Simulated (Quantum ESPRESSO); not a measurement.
# Band extrema and thermoelectric coefficients of Al3GaN4 (ordered alloy, x = 0.25, cubic ordering, run in its primitive cell, cell built by hand), part 3 of 8

Wanted: the gap, valleys, effective masses and constant-relaxation-time transport of Al3GaN4 (ordered alloy, x = 0.25, cubic ordering, run in its primitive cell, cell built by hand).

Quantum ESPRESSO 7.5; DFT PBEsol, scalar-relativistic, plane waves, GBRV ultrasoft pseudopotentials.

So far, gap on the ground-state mesh (eV): step 2 (a first look on a coarse mesh) 3.22; step 3 (relaxing cell and atoms, occupations fixed, SCF threshold …) 3.31. The relaxed cell has a = 4.409 Å (conventional setting).

The structure was built from a prototype and need not be the compound's stable phase.

**4. Ground state**

The self-consistent density of the unstrained cell, on which its band runs build.

Input file scf.in:

```
 &control
    calculation='scf',
    prefix='x',
    outdir='./tmp',
    pseudo_dir='./pseudo',
    tprnfor=.true.,
    tstress=.true.,
 /
 &system
    ibrav=0,
    nat=8,
    ntyp=3,
    ecutwfc=45.0,
    ecutrho=270.0,
    occupations='fixed',
    nbnd=26,
 /
 &electrons
    conv_thr=1.0d-12,
    mixing_beta=0.7,
    electron_maxstep=100,
 /
ATOMIC_SPECIES
 Ga     69.7230  Ga.upf
 Al     26.9815  Al.upf
 N      14.0070  N.upf
CELL_PARAMETERS angstrom
     4.408518370    0.000000000    0.000000000
     0.000000000    4.408518370    0.000000000
     0.000000000    0.000000000    4.408518370
ATOMIC_POSITIONS crystal
 Ga     0.000000000   0.000000000   0.000000000
 Al     0.000000000   0.500000000   0.500000000
 Al     0.500000000   0.000000000   0.500000000
 Al     0.500000000   0.500000000   0.000000000
 N      0.255317350   0.255317350   0.255317350
 N      0.255317350   0.744682650   0.744682650
 N      0.744682650   0.255317350   0.744682650
 N      0.744682650   0.744682650   0.255317350
K_POINTS automatic
 4 4 4 0 0 0
```

Command:

```bash
$ OMP_NUM_THREADS=1 mpirun -n 8 pw.x -nk 8 -in scf.in > scf.out
```

The program printed:

```text
[banner, memory and clock lines left out]
Program PWSCF v.7.5

     Message from routine setup:
     using ibrav=0 with symmetry is DISCOURAGED, use correct ibrav instead

     G-vector sticks info

     bravais-lattice index     =            0
     lattice parameter (alat)  =       8.3309  a.u.
     unit-cell volume          =     578.1953 (a.u.)^3
     number of atoms/cell      =            8
     number of atomic types    =            3
     number of electrons       =        48.00
     number of Kohn-Sham states=           26
     kinetic-energy cutoff     =      45.0000  Ry
     charge density cutoff     =     270.0000  Ry
     scf convergence threshold =      1.0E-12
     mixing beta               =       0.7000
     number of iterations used =            8  plain     mixing
     Exchange-correlation= SLA  PW   PSX  PSC
                           (   1   4  10   8   0   0   0)

     celldm(1)=   8.330892  celldm(2)=   0.000000  celldm(3)=   0.000000
     celldm(4)=   0.000000  celldm(5)=   0.000000  celldm(6)=   0.000000

     crystal axes: (cart. coord. in units of alat)
               a(1) = (   1.000000   0.000000   0.000000 )
               a(2) = (   0.000000   1.000000   0.000000 )
               a(3) = (   0.000000   0.000000   1.000000 )

     reciprocal axes: (cart. coord. in units 2 pi/alat)
               b(1) = (  1.000000  0.000000  0.000000 )
               b(2) = (  0.000000  1.000000  0.000000 )
               b(3) = (  0.000000  0.000000  1.000000 )

     PseudoPot. # 1 for Ga read from file:
     ./pseudo/Ga.upf
     Pseudo is Ultrasoft + core correction, Zval = 19.0
     Using radial grid of  871 points,  6 beta functions with:
                l(1) =   0
                l(2) =   0
                l(3) =   1
                l(4) =   1
                l(5) =   2
                l(6) =   2
     Q(r) pseudized with  8 coefficients,  rinner =    1.250   1.250   1.250
                                                       1.250   1.250

     PseudoPot. # 2 for Al read from file:
     ./pseudo/Al.upf
     Pseudo is Ultrasoft + core correction, Zval =  3.0
     Using radial grid of  893 points,  3 beta functions with:
                l(1) =   0
                l(2) =   1
                l(3) =   2
     Q(r) pseudized with  8 coefficients,  rinner =    0.900   0.900   0.900
                                                       0.900   0.900

     PseudoPot. # 3 for N  read from file:
     ./pseudo/N.upf
     Pseudo is Ultrasoft + core correction, Zval =  5.0
     Using radial grid of  729 points,  4 beta functions with:
                l(1) =   0
                l(2) =   0
                l(3) =   1
                l(4) =   1
     Q(r) pseudized with  8 coefficients,  rinner =    0.900   0.900   0.900

     atomic species   valence    mass     pseudopotential
     Ga               19.00    69.72300     Ga( 1.00)
     Al                3.00    26.98150     Al( 1.00)
     N                 5.00    14.00700     N ( 1.00)

     24 Sym. Ops. (no inversion) found

   Cartesian axes

     site n.     atom                  positions (alat units)
         1        Ga     tau(   1) = (   0.0000000   0.0000000   0.0000000  )
         2        Al     tau(   2) = (   0.0000000   0.5000000   0.5000000  )
         3        Al     tau(   3) = (   0.5000000   0.0000000   0.5000000  )
         4        Al     tau(   4) = (   0.5000000   0.5000000   0.0000000  )
         5        N      tau(   5) = (   0.2553173   0.2553173   0.2553173  )
         6        N      tau(   6) = (   0.2553173   0.7446827   0.7446827  )
         7        N      tau(   7) = (   0.7446827   0.2553173   0.7446827  )
         8        N      tau(   8) = (   0.7446827   0.7446827   0.2553173  )

     number of k points=    10
                       cart. coord. in units 2pi/alat
        k(    1) = (   0.0000000   0.0000000   0.0000000), wk =   0.0312500
        k(    2) = (   0.0000000   0.0000000   0.2500000), wk =   0.1875000
        k(    3) = (   0.0000000   0.0000000  -0.5000000), wk =   0.0937500
        k(    4) = (   0.0000000   0.2500000   0.2500000), wk =   0.3750000
        k(    5) = (   0.0000000   0.2500000  -0.5000000), wk =   0.3750000
        k(    6) = (   0.0000000  -0.5000000  -0.5000000), wk =   0.0937500
        k(    7) = (   0.2500000   0.2500000   0.2500000), wk =   0.2500000
        k(    8) = (   0.2500000   0.2500000  -0.5000000), wk =   0.3750000
        k(    9) = (   0.2500000  -0.5000000  -0.5000000), wk =   0.1875000
        k(   10) = (  -0.5000000  -0.5000000  -0.5000000), wk =   0.0312500

     Dense  grid:    43387 G-vectors     FFT dimensions: (  45,  45,  45)

     Smooth grid:    23583 G-vectors     FFT dimensions: (  36,  36,  36)

     Initial potential from superposition of free atoms

     starting charge      46.9929, renormalised to      48.0000
     Starting wfcs are   40 randomized atomic wfcs

     per-process dynamical memory:    36.9 Mb

     Self-consistent Calculation

     iteration #  1     ecut=    45.00 Ry     beta= 0.70
     Davidson diagonalization with overlap
     ethr =  1.00E-02,  avg # of iterations =  2.1

     total energy              =    -514.67277155 Ry
     estimated scf accuracy    <       2.85578889 Ry

     iteration #  2     ecut=    45.00 Ry     beta= 0.70
     Davidson diagonalization with overlap
     ethr =  5.95E-03,  avg # of iterations =  2.4

     total energy              =    -515.66427788 Ry
     estimated scf accuracy    <       2.47707415 Ry

     iteration #  3     ecut=    45.00 Ry     beta= 0.70
     Davidson diagonalization with overlap
     ethr =  5.16E-03,  avg # of iterations =  2.0

     total energy              =    -516.05816147 Ry
     estimated scf accuracy    <       0.03443611 Ry

     iteration #  4     ecut=    45.00 Ry     beta= 0.70
     Davidson diagonalization with overlap
     ethr =  7.17E-05,  avg # of iterations =  4.6

     total energy              =    -516.07283326 Ry
     estimated scf accuracy    <       0.00407059 Ry

     iteration #  5     ecut=    45.00 Ry     beta= 0.70
     Davidson diagonalization with overlap
     ethr =  8.48E-06,  avg # of iterations =  4.3

     total energy              =    -516.07264969 Ry
     estimated scf accuracy    <       0.00181428 Ry

     iteration #  6     ecut=    45.00 Ry     beta= 0.70
     Davidson diagonalization with overlap
     ethr =  3.78E-06,  avg # of iterations =  2.0

     total energy              =    -516.07274357 Ry
     estimated scf accuracy    <       0.00023988 Ry

     iteration #  7     ecut=    45.00 Ry     beta= 0.70
     Davidson diagonalization with overlap
     ethr =  5.00E-07,  avg # of iterations =  4.2

     total energy              =    -516.07282899 Ry
     estimated scf accuracy    <       0.00000728 Ry

     iteration #  8     ecut=    45.00 Ry     beta= 0.70
     Davidson diagonalization with overlap
     ethr =  1.52E-08,  avg # of iterations =  2.3

     total energy              =    -516.07282919 Ry
     estimated scf accuracy    <       0.00000145 Ry

     iteration #  9     ecut=    45.00 Ry     beta= 0.70
     Davidson diagonalization with overlap
     ethr =  3.02E-09,  avg # of iterations =  2.4

     total energy              =    -516.07282964 Ry
     estimated scf accuracy    <       0.00000006 Ry

     iteration # 10     ecut=    45.00 Ry     beta= 0.70
     Davidson diagonalization with overlap
     ethr =  1.22E-10,  avg # of iterations =  3.1

     total energy              =    -516.07282965 Ry
     estimated scf accuracy    <       0.00000001 Ry

     iteration # 11     ecut=    45.00 Ry     beta= 0.70
     Davidson diagonalization with overlap
     ethr =  3.06E-11,  avg # of iterations =  2.1

     total energy              =    -516.07282965 Ry
     estimated scf accuracy    <          6.4E-12 Ry

     iteration # 12     ecut=    45.00 Ry     beta= 0.70
     Davidson diagonalization with overlap
     ethr =  1.00E-13,  avg # of iterations =  6.7

     total energy              =    -516.07282965 Ry
     estimated scf accuracy    <          7.0E-11 Ry

     iteration # 13     ecut=    45.00 Ry     beta= 0.70
     Davidson diagonalization with overlap
     ethr =  1.00E-13,  avg # of iterations =  2.0

     total energy              =    -516.07282965 Ry
     estimated scf accuracy    <          3.9E-12 Ry

     iteration # 14     ecut=    45.00 Ry     beta= 0.70
     Davidson diagonalization with overlap
     ethr =  1.00E-13,  avg # of iterations =  1.0

     End of self-consistent calculation

          k = 0.0000 0.0000 0.0000 (  2945 PWs)   bands (ev):

   -84.1644 -84.1644 -84.1644  -7.3825  -5.6031  -5.6031  -5.6031  -4.8200
    -4.8200  -3.8570  -3.8570  -3.8570   2.0155   2.8980   2.8980   5.7760
     5.7760   5.7760   5.7895   5.7895   5.7895   7.8116   7.8116   7.8116
    11.1191  11.1191

          k = 0.0000 0.0000 0.2500 (  2962 PWs)   bands (ev):

   -84.1646 -84.1645 -84.1645  -7.0986  -5.7507  -5.6176  -5.6176  -4.8172
    -4.8096  -4.2819  -3.8019  -3.8019   2.4756   3.1855   3.4262   5.0987
     5.2511   5.2520   5.2520   6.0345   6.0345   6.6444   7.4830   7.4830
    11.8723  12.3451

          k = 0.0000 0.0000-0.5000 (  2906 PWs)   bands (ev):

   -84.1642 -84.1641 -84.1641  -6.4663  -6.2761  -5.6315  -5.6315  -4.8144
    -4.7843  -4.6564  -3.7460  -3.7460   3.1665   3.7334   4.0983   4.4752
     4.6340   4.8293   4.8293   5.1537   6.5809   6.5809   6.8470   6.8470
    13.3141  13.3631

          k = 0.0000 0.2500 0.2500 (  2929 PWs)   bands (ev):

   -84.1644 -84.1643 -84.1642  -6.8435  -5.7708  -5.7124  -5.6072  -4.8102
    -4.8036  -4.2353  -4.1119  -3.8132   2.6934   3.3890   3.4007   3.9471
     5.4192   5.4351   5.5088   5.9350   5.9474   6.2390   7.0595   7.7605
    12.7960  12.9586

          k = 0.0000 0.2500-0.5000 (  2938 PWs)   bands (ev):

   -84.1644 -84.1643 -84.1643  -6.3242  -6.1188  -5.7313  -5.5979  -4.8057
    -4.7843  -4.5587  -3.9849  -3.8956   2.8205   3.2128   3.9211   4.2114
     4.3687   4.3962   6.0446   6.0856   6.2469   6.2483   7.0639   7.1895
    14.0109  14.1298

          k = 0.0000-0.5000-0.5000 (  2968 PWs)   bands (ev):

   -84.1646 -84.1646 -84.1644  -6.0597  -5.9494  -5.9494  -5.5171  -4.7885
[...]
15.0631  15.2655

          k = 0.2500 0.2500 0.2500 (  2950 PWs)   bands (ev):

[...]
13.2142  13.5637

          k = 0.2500 0.2500-0.5000 (  2952 PWs)   bands (ev):

[...]
-4.7847  -4.4538  -4.0751  -3.9523   2.0469   2.4810   3.0782   3.3010
     5.3421   5.4343   6.4832   6.4953   6.8485   6.8564   6.9637   7.0922
    14.0507  14.4730

          k = 0.2500-0.5000-0.5000 (  2980 PWs)   bands (ev):

   -84.1646 -84.1646 -84.1646  -6.0105  -5.9541  -5.9541  -5.4600  -4.7892
    -4.7822  -4.2046  -4.2046  -4.1644   1.7617   2.3380   2.3807   2.3807
     6.2887   6.2887   6.3228   6.3987   7.0073   7.2260   7.3102   7.3102
    14.1688  15.2514

          k =-0.5000-0.5000-0.5000 (  3016 PWs)   bands (ev):

   -84.1648 -84.1648 -84.1648  -5.9587  -5.9587  -5.9587  -5.4081  -4.7818
    -4.7818  -4.1036  -4.1036  -4.1036   1.1362   1.7628   1.7628   1.7628
     7.0722   7.0722   7.0722   7.1936   7.1936   7.4156   7.4156   7.4156
    13.2440  14.6629

     highest occupied, lowest unoccupied level (ev):     7.8116   11.1191

!    total energy              =    -516.07282965 Ry
     estimated scf accuracy    <          1.2E-14 Ry

     The total energy is the sum of the following terms:
     one-electron contribution =    -430.31873186 Ry
     hartree contribution      =     241.65179072 Ry
     xc contribution           =     -82.82060569 Ry
     ewald contribution        =    -244.58528281 Ry

     convergence has been achieved in  14 iterations

     Forces acting on atoms (cartesian axes, Ry/au):

     atom    1 type  1   force =     0.00000000    0.00000000    0.00000000
     atom    2 type  2   force =     0.00000000    0.00000000    0.00000000
     atom    3 type  2   force =     0.00000000    0.00000000    0.00000000
     atom    4 type  2   force =     0.00000000    0.00000000    0.00000000
     atom    5 type  3   force =     0.00001016    0.00001016    0.00001016
     atom    6 type  3   force =     0.00001016   -0.00001016   -0.00001016
     atom    7 type  3   force =    -0.00001016    0.00001016   -0.00001016
     atom    8 type  3   force =    -0.00001016   -0.00001016    0.00001016

     Total force =     0.000035     Total SCF correction =     0.000000

     Computing stress (Cartesian axis) and pressure

          total   stress  (Ry/bohr**3)                   (kbar)     P=       -0.00
  -0.00000001   0.00000000   0.00000000           -0.00        0.00        0.00
   0.00000000  -0.00000001   0.00000000            0.00       -0.00        0.00
   0.00000000   0.00000000  -0.00000001            0.00        0.00       -0.00

     XML data file, charge density, pseudopotentials, collected wavefunctions
```

Wall time 5.1 s (8 MPI ranks of Arm Neoverse V2, shared host); peak memory 0.09 GiB; 40 s of CPU time.

At this level the gap is 3.31 eV on the k-mesh of the self-consistent run, which can miss the band edges.

[end of part 3 of 8]

[Launcher and loader lines and one remark on files are left out of these logs.]

[Logs are printed without paths, hosts, clocks, repeated set-up lines and the standing remarks that a program may print on its own settings, such as how far it seeks lower states.]

[Hosts, paths, dates, database ids (printed as entryN), source tags and the programs' standing remarks are cut or masked in the printed files.]
